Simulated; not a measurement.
# 4-layer 2H-CrTe2 (2H stacking) in a perpendicular field, part 2 of 4

Aim: how the 4-layer 2H-CrTe2 (2H stacking) screens a field along its normal, and what the field does to its bands. A positive field points along +c.

Plane-wave DFT, LDA, built-in PAW (the session's first sound run).

So far. Step 2 (Relaxation): The lattice constant a goes from 3.690 to 3.393 Å.

**3. Single point, field 0, start network**

A sawtooth potential applies the field, turning back in the middle of the vacuum. With the dipole correction the typed value is the field outside the slab. The induced dipole is small, so the SCF threshold is tight.

The cell differs from the one that the last finished run ended in (c 76.022 → 41.578 Å).

input.yaml

```yaml
crystal:
  lattice:
    - [3.3925485536, 0.0, 0.0]
    - [-1.6962742768, 2.938033231, 0.0]
    - [0.0, 0.0, 41.5783447094]
  atoms:
    - { symbol: Te, position: [0.3333333333, 0.6666666667, 0.2164588336] }
    - { symbol: Cr, position: [0.0, 0.0, 0.2569349718] }
    - { symbol: Te, position: [0.3333333333, 0.6666666667, 0.2975059868] }
    - { symbol: Te, position: [0.0, 0.0, 0.3783817557] }
    - { symbol: Cr, position: [0.3333333333, 0.6666666667, 0.4189341826] }
    - { symbol: Te, position: [0.0, 0.0, 0.4594872018] }
    - { symbol: Te, position: [0.3333333333, 0.6666666667, 0.5405127982] }
    - { symbol: Cr, position: [0.0, 0.0, 0.5810658174] }
    - { symbol: Te, position: [0.3333333333, 0.6666666667, 0.6216182443] }
    - { symbol: Te, position: [0.0, 0.0, 0.7024940132] }
    - { symbol: Cr, position: [0.3333333333, 0.6666666667, 0.7430650282] }
    - { symbol: Te, position: [0.0, 0.0, 0.7835411664] }
kpoints:
  mp_grid: { grid: [18, 18, 1] }
  band_path:
    path: [[0, 0, 0], [0.5, 0, 0], [0.33333333, 0.33333333, 0], [0, 0, 0]]
    npoints: 16
hamiltonian:
  xc: lda
scf:
  occupations: { method: fermi_dirac, width: 0.02585 }
  convergence: { dr2_threshold: 1.0e-10 }
efield:
  axis: 3
  dipole_correction: true
  ramp_position: 0.97
  ramp_width: 0.06
  amplitude: 0
output:
  dos: { projected: true, e_range: [-6, 5] }
  bader: true
  write_potential: true
  write_density: true
  volumetric_format: npy
  elf: true
```

Started as:

```
$ dft run input.yaml --threads 4 --pin off --max-ram 12288MiB --backend cpu --events-out ev --progress --plain --runs-dir out
```

Numbers of over 12 decimals in the logs are rounded to 6 here.

The program printed:

```text
[...]
Crystal: 12 atoms, lattice volume = 414.429 Å³
Basis set: ecut = 420 eV, 8131 PW (Γ)
Bands: 111, of which v1, the nominal top of the filled ones, is band 92 counted from 1 (91 counted from 0)
Symmetry: 6 space group operations
k-points: 37 of 324 (time reversal used)
[...]
SCF iter   1: F=—  HF=-67910.949072 eV  |F-HF|=—  |Δ(HF+E_count)|=         —  Δρ=7.21e-3  dr2=2.46e-1  ethr=1.77e-3  p=0.000 e·Å  D=2.23e-14 V/Å  ΔV_dip=-0.00 eV  dr2_dipole=1.46e-8  V_vac-E_F(+/−)=4.62/4.62 eV  ⟨swp⟩=8.3  Hψ=16510  notcnv=0  defer=16
efield: sawtooth ramp at fractional position 0.9700 (set: `efield.ramp_position`, or a place that a band, a saddle search or an elastic batch's reference lends), width 0.0600; the density the first Hamiltonian is built on has a dipole p = 0.000 e·Å; the dipole correction subtracts the counter field D = 2.23e-14 V/Å, which shifts the + side's vacuum level by -0.00 eV against the − side's; the planar-averaged density in the ramp window peaks in size at 3.3e-5 e/Å³
[...]
SCF iter   2: F=—  HF=-67910.949382 eV  |F-HF|=—  |Δ(HF+E_count)|=   3.09e-4  Δρ=8.60e-3  dr2=5.21e-1  ethr=1.34e-4  p=0.000 e·Å  D=9.12e-6 V/Å  ΔV_dip=-0.00 eV  dr2_dipole=4.70e-8  V_vac-E_F(+/−)=4.94/4.94 eV  ⟨swp⟩=3.1  Hψ=8822  notcnv=0  defer=270
[...]
SCF iter  20: F=-67910.910318 eV  HF=-67910.910318 eV  |F-HF|=1.02e-10  |Δ(HF+E_count)|=  1.75e-10  Δρ=8.52e-8  dr2=7.73e-11  ethr=1.00e-12  p=0.000 e·Å  D=6.98e-8 V/Å  ΔV_dip=-0.00 eV  dr2_dipole=1.47e-12  V_vac-E_F(+/−)=4.72/4.72 eV  ⟨swp⟩=2.0  Hψ=7389  notcnv=0
SCF 1 converged in 20 iterations: F = -67910.910318 eV  dr2 = 7.73e-11
[...]
NSCF: frozen V_eff on 49 k-points
efield: sawtooth ramp at fractional position 0.9700 (kept from the solve that this one continues, or follows in the run), width 0.0600; the density the first Hamiltonian is built on has a dipole p = 0.000 e·Å; the dipole correction subtracts the counter field D = 6.98e-8 V/Å, which shifts the + side's vacuum level by -0.00 eV against the − side's; the planar-averaged density in the ramp window peaks in size at 6.3e-7 e/Å³
[...]
SCF converged after 20 iterations
Free energy (F): -67910.910318 eV
[...]
Internal energy: -67910.910313 eV  (E = F + TS)
E sigma→0 (E₀):  -67910.910315 eV
Entropy (-TS):   -0.000005 eV (-0.000 meV/atom)
Fermi energy:    6.537027 eV
Dipole field:    D = -0.000001 V/Å  (p = -0.000002 e·Å, saw-weighted, corrected)
Work function:   Φ+ = 4.7232 eV   Φ− = 4.7232 eV
Levels:          The Fermi level and band energies are counted from a zero that moves with the ramp; work functions are not
[...]
--- Band table (eV; the first three rows and the last of 37) ---
  k-point 0: bands = [... 88 lower, 5.6595, 6.1922, 6.2738, 6.3027, 9.5233, 9.5233, 9.5250, 9.5250, ... 15 higher]
  k-point 1: bands = [... 88 lower, 5.6794, 6.2337, 6.2702, 6.2813, 9.2257, 9.2304, 9.2351, 9.3618, ... 15 higher]
  k-point 2: bands = [... 88 lower, 5.7022, 6.1995, 6.2237, 6.2702, 8.5882, 8.6189, 8.6543, 8.6887, ... 15 higher]
  k-point 36: bands = [... 88 lower, 6.0842, 6.1285, 6.1856, 6.2286, 6.7751, 6.7751, 6.7792, 6.7792, ... 15 higher]
--- Bader charges: 12 sites ---
  site symbol  charge [e]  shift [e]
     0     Te     -0.2867     0.0000
     1     Cr      0.5707     0.0000
     2     Te     -0.2843     0.0000
     3     Te     -0.2835     0.0000
     4     Cr      0.5676     0.0000
     5     Te     -0.2838     0.0000
     6     Te     -0.2839     0.0000
     7     Cr      0.5677     0.0000
     8     Te     -0.2836     0.0000
     9     Te     -0.2843     0.0000
    10     Cr      0.5708     0.0000
    11     Te     -0.2867     0.0000
  estimated error of the sums over rays = 6.3e-4 e
```

Elapsed: 3.4 min, on 4 threads of Arm Neoverse V1, shared host; peak memory 2.6 GiB.

The column dr2 measures how far the density is from self-consistency, as an energy; F and HF (Harris–Foulkes) agree once it is small.

Numbers from this step:

- dipole along the normal: -2.43e-6 e·Å
- gap along the path: 0.4724 eV
- smallest direct gap along the path: 0.5466 eV
- ionisation energy, upper face: 4.958 eV
- electron affinity, upper face: 4.485 eV
- gap, the smaller of path and mesh: 0.4724 eV

Running mean over a fixed 2.7 Å (it still follows the layers) of the planar mean; the ramp of the sawtooth is left out. Electron's electrostatic potential energy less the Fermi level against z:

z (Å), electron's electrostatic potential energy less the Fermi level (eV) and a bar from the least value:
```
        4       4.72 ##############################
        5       4.72 ##############################
        6       4.62 ##############################
        7       3.17 ##########################
        8       0.69 ###################
        9      -2.93 #########
       10      -5.39 ##
       11      -5.94 #
       12      -4.36 #####
       13      -0.75 ###############
       14      -0.25 ################
       15      -0.45 ################
       16      -4.00 ######
       17      -5.75 #
       18      -5.50 ##
       19      -3.36 ########
       20      -0.03 #################
       21      -0.08 #################
       22      -1.25 ##############
       23      -4.80 ####
       24      -6.19 
       25      -5.26 ###
       26      -2.35 ###########
       27       0.25 ##################
       28       0.22 ##################
       29      -2.14 ###########
       30      -5.21 ###
       31      -6.25 
       32      -4.91 ####
       33      -1.34 #############
       34       1.63 ######################
       35       4.21 #############################
       36       4.69 ##############################
       37       4.72 ##############################
       38       4.72 ##############################
```

The density of states has structure finer than the step of the table below, so its rows give means over 0.25 eV, whole bins alone (the curve runs from -6 to 2.22 eV). Peaks (eV: height): -2.580: 15.9, -1.730: 38.8, -1.670: 31.8, -0.840: 19.3, -0.730: 21.9, 0.510: 28.1, 0.640: 39.2.

The density of states by energy, zero at the Fermi level of the run, which the smearing sets inside the gap; means over each step:

```csv
energy (eV),density of states (states/eV a cell)
-5.75,4.41
-5.50,7.06
-5.25,9.04
-5.00,8.84
-4.75,7.41
-4.50,5.22
-4.25,5.42
-4.00,8.10
-3.75,10.0
-3.50,9.56
-3.25,9.21
-3.00,7.57
-2.75,7.69
-2.50,9.29
-2.25,10.3
-2.00,9.33
-1.75,19.6
-1.50,19.3
-1.25,13.7
-1.00,7.83
-0.75,17.8
-0.50,9.87
-0.25,1.88
0.00,0
0.25,2.74
0.50,18.5
0.75,21.0
1.00,10.7
1.25,10.1
1.50,9.59
1.75,8.44
2.00,6.84
```

Projected DOS per atom over height of the atomic layer and energy from the Fermi level. Layers: Te Cr Te Te Cr Te Te Cr Te Te Cr Te from below.

Ten even steps from '_' (0.01 states/eV) to '@' (4.06 states/eV), each cell a mean:
```
........::....::........
..::....::....::....::..
..--....--....--....--..
..++....==....==....++..
..@@....@@....@@....@@..
__..____..____..____..__
________________________
__++....++....++....++__
..++__..==____==..__++..
::==::..++....++..::==::
--++----++----++----++--
..::....::....::....::..
..::....::....::....::..
........................
........................
::..::::..::::..::::..::
....::::........::::....
..__....__....__....__..
..__....__....__....__..
::..::::__::::__::::..::
..__..::__::::__::..__..
____....__....__....____
```
Columns: height of the atomic layer (Å) from 9 to 32.6 (not evenly spaced); rows upwards: energy from the Fermi level (eV) from -5.96 to 2.23.

Electronic bands along the path, in eV, zero at the Fermi level of the run, which the smearing sets inside the gap:

```csv
point,band 89,band 90,band 91,band 92,band 93,band 94,band 95,band 96
Γ,-0.88,-0.34,-0.26,-0.23,2.99,2.99,2.99,2.99
halfway,-0.98,-0.87,-0.87,-0.86,0.73,0.80,0.90,0.98
M,-0.82,-0.75,-0.67,-0.62,0.46,0.48,0.50,0.52
halfway,-0.64,-0.58,-0.52,-0.47,0.40,0.42,0.44,0.45
K,-0.45,-0.41,-0.35,-0.31,0.24,0.24,0.24,0.24
halfway,-0.80,-0.76,-0.73,-0.72,0.49,0.59,0.72,0.87
Γ,-0.88,-0.34,-0.26,-0.23,2.99,2.99,2.99,2.99
```

Electrostatic potential energy in the ca plane at fractional y = 0.667, with atoms of Te and Cr within 0.2 Å of it. With pseudopotentials it is smooth inside the atoms' cores, unlike the true potential.

Values in eV, 5 rows by 16 columns, each cell a mean:
```
 11  11  11  11  11  11   9   7   2   3   7   9  10  -2  -3   7
 11  11  11  11  11  11   5  -2   4   4  -2   5  10   3   1   2
 11  11  11  11  11  10  -2   7   0   0   7  -2  10   9   4 -14
 11  11  11  11  11  10   0  16  -1  -2  17   0   9   9   3 -15
 11  11  11  11  11  10   0  -6   3   3  -6   1  10   5   3  -5
```
Columns run along c (16.0 Å, from fractional 0.04 to 0.43 of the cell; values clipped at the 3rd and 97th percentile), rows up along a (3.4 Å). Atoms in or near the plane, at fractional coordinates: Te at (0.22, 0.33), Te at (0.30, 0.33), Cr at (0.42, 0.33).

Valence density in the ca plane at fractional y = 0.667, with atoms of Te and Cr within 0.2 Å of it. It is the smooth field of the valence electrons, not physical close to the nuclei.

Ten steps, logarithmic in the rise over the least value, from '0' (0 e/Å³) to '9' (18 e/Å³), each cell a mean:
```
00000000000000000011111222111111000112322111
00000000000000000011111222111110000122322111
00000000000000000112222122222221000112222211
00000000000000001234432211234432100011222234
00000000000000001357753211247764210001112478
00000000000000001379973211358985210000112699
00000000000000001368873211258974210001112589
00000000000000001245642211235653100011122356
00000000000000000122322211222321100012222222
```
Columns run along c (16.0 Å, from fractional 0.04 to 0.43 of the cell), rows up along a (3.4 Å). Atoms in or near the plane, at fractional coordinates: Te at (0.22, 0.33), Te at (0.30, 0.33), Cr at (0.42, 0.33).

ELF in the ca plane at fractional y = 0.667, with atoms of Te and Cr within 0.2 Å of it. It is the smooth field of the valence electrons, not physical close to the nuclei.

Values, 5 rows by 16 columns, each cell a mean:
```
0.00 0.00 0.00 0.00 0.01 0.05 0.22 0.35 0.16 0.16 0.35 0.19 0.24 0.58 0.51 0.35
0.00 0.00 0.00 0.00 0.03 0.26 0.50 0.49 0.29 0.30 0.49 0.45 0.19 0.53 0.52 0.23
0.00 0.00 0.00 0.01 0.17 0.70 0.57 0.22 0.41 0.41 0.22 0.56 0.23 0.21 0.30 0.58
0.00 0.00 0.00 0.01 0.21 0.76 0.51 0.11 0.38 0.38 0.11 0.51 0.27 0.14 0.24 0.74
0.00 0.00 0.00 0.00 0.07 0.46 0.62 0.46 0.38 0.38 0.46 0.57 0.18 0.43 0.46 0.26
```
Columns run along c (16.0 Å, from fractional 0.04 to 0.43 of the cell), rows up along a (3.4 Å). Atoms in or near the plane, at fractional coordinates: Te at (0.22, 0.33), Te at (0.30, 0.33), Cr at (0.42, 0.33).

The gap is 0.47 eV, with the valence edge 4.96 eV and the conduction edge 4.49 eV under the upper vacuum level. Spin-orbit coupling, left out in this run, matters for the bands of elements this heavy.

**4. Single point, field 0.1 V/Å**

input.yaml, as its differences from that of step 3:

```diff
@@ -33,6 +33,4 @@
   ramp_width: 0.06
-  amplitude: 0
+  amplitude: 0.1
 output:
-  dos: { projected: true, e_range: [-6, 5] }
-  bader: true
   write_potential: true
@@ -40,2 +38 @@
   volumetric_format: npy
-  elf: true
```

The program printed:

```text
[...]
Crystal: 12 atoms, lattice volume = 414.429 Å³
Basis set: ecut = 420 eV, 8131 PW (Γ)
Bands: 111, of which v1, the nominal top of the filled ones, is band 92 counted from 1 (91 counted from 0)
Symmetry: 6 space group operations
k-points: 37 of 324 (time reversal used)
[...]
k-point 0: bands = [... 88 lower, 5.6679, 6.1778, 6.2608, 6.3318, 9.4734, 9.4734, 9.5223, 9.5223, ... 15 higher]
  k-point 1: bands = [... 88 lower, 5.7141, 6.2071, 6.2581, 6.3212, 9.1783, 9.2276, 9.2778, 9.2792, ... 15 higher]
  k-point 2: bands = [... 88 lower, 5.7554, 6.1702, 6.2294, 6.2947, 8.5530, 8.6086, 8.6302, 8.6774, ... 15 higher]
  k-point 36: bands = [... 88 lower, 6.0542, 6.1217, 6.1826, 6.2670, 6.7036, 6.7499, 6.7999, 6.8538, ... 15 higher]
[key lines of the parts left out:]
SCF converged after 31 iterations
Free energy (F): -67910.917168 eV
Fermi energy:    6.528749 eV
Dipole field:    D = 0.059825 V/Å  (p = 0.137016 e·Å, saw-weighted, corrected)
```

Elapsed: 3.7 min, on 4 threads; peak memory 2.2 GiB; 15 min of CPU time.

The dipole is 0.137 e·Å, and the gap 0.372 eV.

**5. Single point, field -0.1 V/Å**

input.yaml, as its differences from that of step 4:

```diff
@@ -33,3 +33,3 @@
   ramp_width: 0.06
-  amplitude: 0.1
+  amplitude: -0.1
 output:
```

The program printed:

```text
[...]
Crystal: 12 atoms, lattice volume = 414.429 Å³
Basis set: ecut = 420 eV, 8131 PW (Γ)
Bands: 111, of which v1, the nominal top of the filled ones, is band 92 counted from 1 (91 counted from 0)
Symmetry: 6 space group operations
k-points: 37 of 324 (time reversal used)
[...]
k-point 0: bands = [... 88 lower, 5.6679, 6.1778, 6.2608, 6.3318, 9.4734, 9.4734, 9.5223, 9.5223, ... 15 higher]
  k-point 1: bands = [... 88 lower, 5.7141, 6.2071, 6.2581, 6.3212, 9.1783, 9.2276, 9.2778, 9.2792, ... 15 higher]
  k-point 2: bands = [... 88 lower, 5.7554, 6.1702, 6.2294, 6.2947, 8.5530, 8.6086, 8.6302, 8.6774, ... 15 higher]
  k-point 36: bands = [... 88 lower, 6.0542, 6.1217, 6.1826, 6.2670, 6.7036, 6.7499, 6.7999, 6.8538, ... 15 higher]
[key lines of the parts left out:]
SCF converged after 31 iterations
Free energy (F): -67910.917168 eV
Fermi energy:    6.528749 eV
Dipole field:    D = -0.059825 V/Å  (p = -0.137016 e·Å, saw-weighted, corrected)
```

Elapsed: 3.7 min, on 4 threads; peak memory 2.2 GiB; 14 min of CPU time.

The dipole is -0.137 e·Å, and the gap 0.372 eV.

**6. Atoms held, field 0.2 V/Å**

input.yaml, as its differences from that of step 5:

```diff
@@ -33,3 +33,3 @@
   ramp_width: 0.06
-  amplitude: -0.1
+  amplitude: 0.2
 output:
```

The program printed:

```text
[...]
Crystal: 12 atoms, lattice volume = 414.429 Å³
Basis set: ecut = 420 eV, 8131 PW (Γ)
Bands: 111, of which v1, the nominal top of the filled ones, is band 92 counted from 1 (91 counted from 0)
Symmetry: 6 space group operations
k-points: 37 of 324 (time reversal used)
[...]
k-point 0: bands = [... 88 lower, 5.6893, 6.1445, 6.2540, 6.3762, 9.4187, 9.4187, 9.5102, 9.5102, ... 15 higher]
  k-point 1: bands = [... 88 lower, 5.7713, 6.1624, 6.2572, 6.3697, 9.1238, 9.1981, 9.2205, 9.3183, ... 15 higher]
  k-point 2: bands = [... 88 lower, 5.8220, 6.1263, 6.2314, 6.3382, 8.4919, 8.5498, 8.6110, 8.6873, ... 15 higher]
  k-point 36: bands = [... 88 lower, 5.9964, 6.0988, 6.1975, 6.3283, 6.6307, 6.7248, 6.8225, 6.9252, ... 15 higher]
[key lines of the parts left out:]
SCF converged after 34 iterations
Free energy (F): -67910.937729 eV
Fermi energy:    6.517145 eV
Dipole field:    D = 0.119786 V/Å  (p = 0.274344 e·Å, saw-weighted, corrected)
```

It took 3.8 min on 4 threads; peak memory 2.3 GiB; 15 min of CPU time.

The dipole is 0.274 e·Å, and the gap 0.254 eV.

**7. Single point, field -0.2 V/Å**

input.yaml, as its differences from that of step 6:

```diff
@@ -33,3 +33,3 @@
   ramp_width: 0.06
-  amplitude: 0.2
+  amplitude: -0.2
 output:
```

The program printed:

```text
[...]
Crystal: 12 atoms, lattice volume = 414.429 Å³
Basis set: ecut = 420 eV, 8131 PW (Γ)
Bands: 111, of which v1, the nominal top of the filled ones, is band 92 counted from 1 (91 counted from 0)
Symmetry: 6 space group operations
k-points: 37 of 324 (time reversal used)
[...]
k-point 0: bands = [... 88 lower, 5.6893, 6.1445, 6.2540, 6.3762, 9.4187, 9.4187, 9.5102, 9.5102, ... 15 higher]
  k-point 1: bands = [... 88 lower, 5.7713, 6.1624, 6.2572, 6.3697, 9.1238, 9.1981, 9.2205, 9.3183, ... 15 higher]
  k-point 2: bands = [... 88 lower, 5.8220, 6.1263, 6.2314, 6.3382, 8.4919, 8.5498, 8.6110, 8.6873, ... 15 higher]
  k-point 36: bands = [... 88 lower, 5.9964, 6.0988, 6.1975, 6.3283, 6.6307, 6.7248, 6.8225, 6.9252, ... 15 higher]
[key lines of the parts left out:]
SCF converged after 33 iterations
Free energy (F): -67910.937729 eV
Fermi energy:    6.517144 eV
Dipole field:    D = -0.119787 V/Å  (p = -0.274345 e·Å, saw-weighted, corrected)
```

Elapsed: 3.8 min, on 4 threads; peak memory 2.2 GiB.

The dipole is -0.274 e·Å, and the gap 0.254 eV.

**8. Atoms held, field 0.35 V/Å**

input.yaml, as its differences from that of step 7:

```diff
@@ -31,6 +31,8 @@
   dipole_correction: true
-  ramp_position: 0.97
-  ramp_width: 0.06
-  amplitude: -0.2
+  ramp_position: 0.9638
+  ramp_width: 0.0724
+  amplitude: 0.35
 output:
+  dos: { projected: true, e_range: [-6, 5] }
+  bader: true
   write_potential: true
@@ -38 +40,2 @@
   volumetric_format: npy
+  elf: true
```

The program printed:

```text
[...]
Crystal: 12 atoms, lattice volume = 414.429 Å³
Basis set: ecut = 420 eV, 8131 PW (Γ)
Bands: 111, of which v1, the nominal top of the filled ones, is band 92 counted from 1 (91 counted from 0)
Symmetry: 6 space group operations
k-points: 37 of 324 (time reversal used)
[...]
0     Te     -0.3063     0.0000
     1     Cr      0.5707     0.0000
     2     Te     -0.2784     0.0000
     3     Te     -0.2894     0.0000
     4     Cr      0.5675     0.0000
     5     Te     -0.2779     0.0000
     6     Te     -0.2897     0.0000
     7     Cr      0.5675     0.0000
     8     Te     -0.2772     0.0000
     9     Te     -0.2906     0.0000
    10     Cr      0.5706     0.0000
    11     Te     -0.2669     0.0000
  estimated error of the sums over rays = 6.5e-4 e
[key lines of the parts left out:]
SCF converged after 29 iterations
Free energy (F): -67910.994521 eV
Fermi energy:    6.505642 eV
Dipole field:    D = 0.211267 V/Å  (p = 0.483861 e·Å, saw-weighted, corrected)
```

It took 4 min on 4 threads; peak memory 2.6 GiB; 16 min of CPU time.

The dipole is 0.484 e·Å, and the gap 0.128 eV.

(Part 2 of 4 ends here.)

[Logs are printed without paths, hosts, clocks, repeated set-up lines and the standing remarks that a program may print on its own settings, such as how far it seeks lower states.]

[Hosts, paths, dates, database ids (printed as entryN), source tags and the programs' standing remarks are cut or masked in the printed files.]

[Maps of the electrostatic potential energy from the program leave out the sawtooth potential of an applied field or a dipole correction, so their vacuum need not be flat; planar profiles and work functions include it.]

[The density of states shown here was stored with 400 of the rows of the run's finer table, so its peaks can read low, often by over a quarter, or be missed, and its means over a window can be off by a tenth or more.]
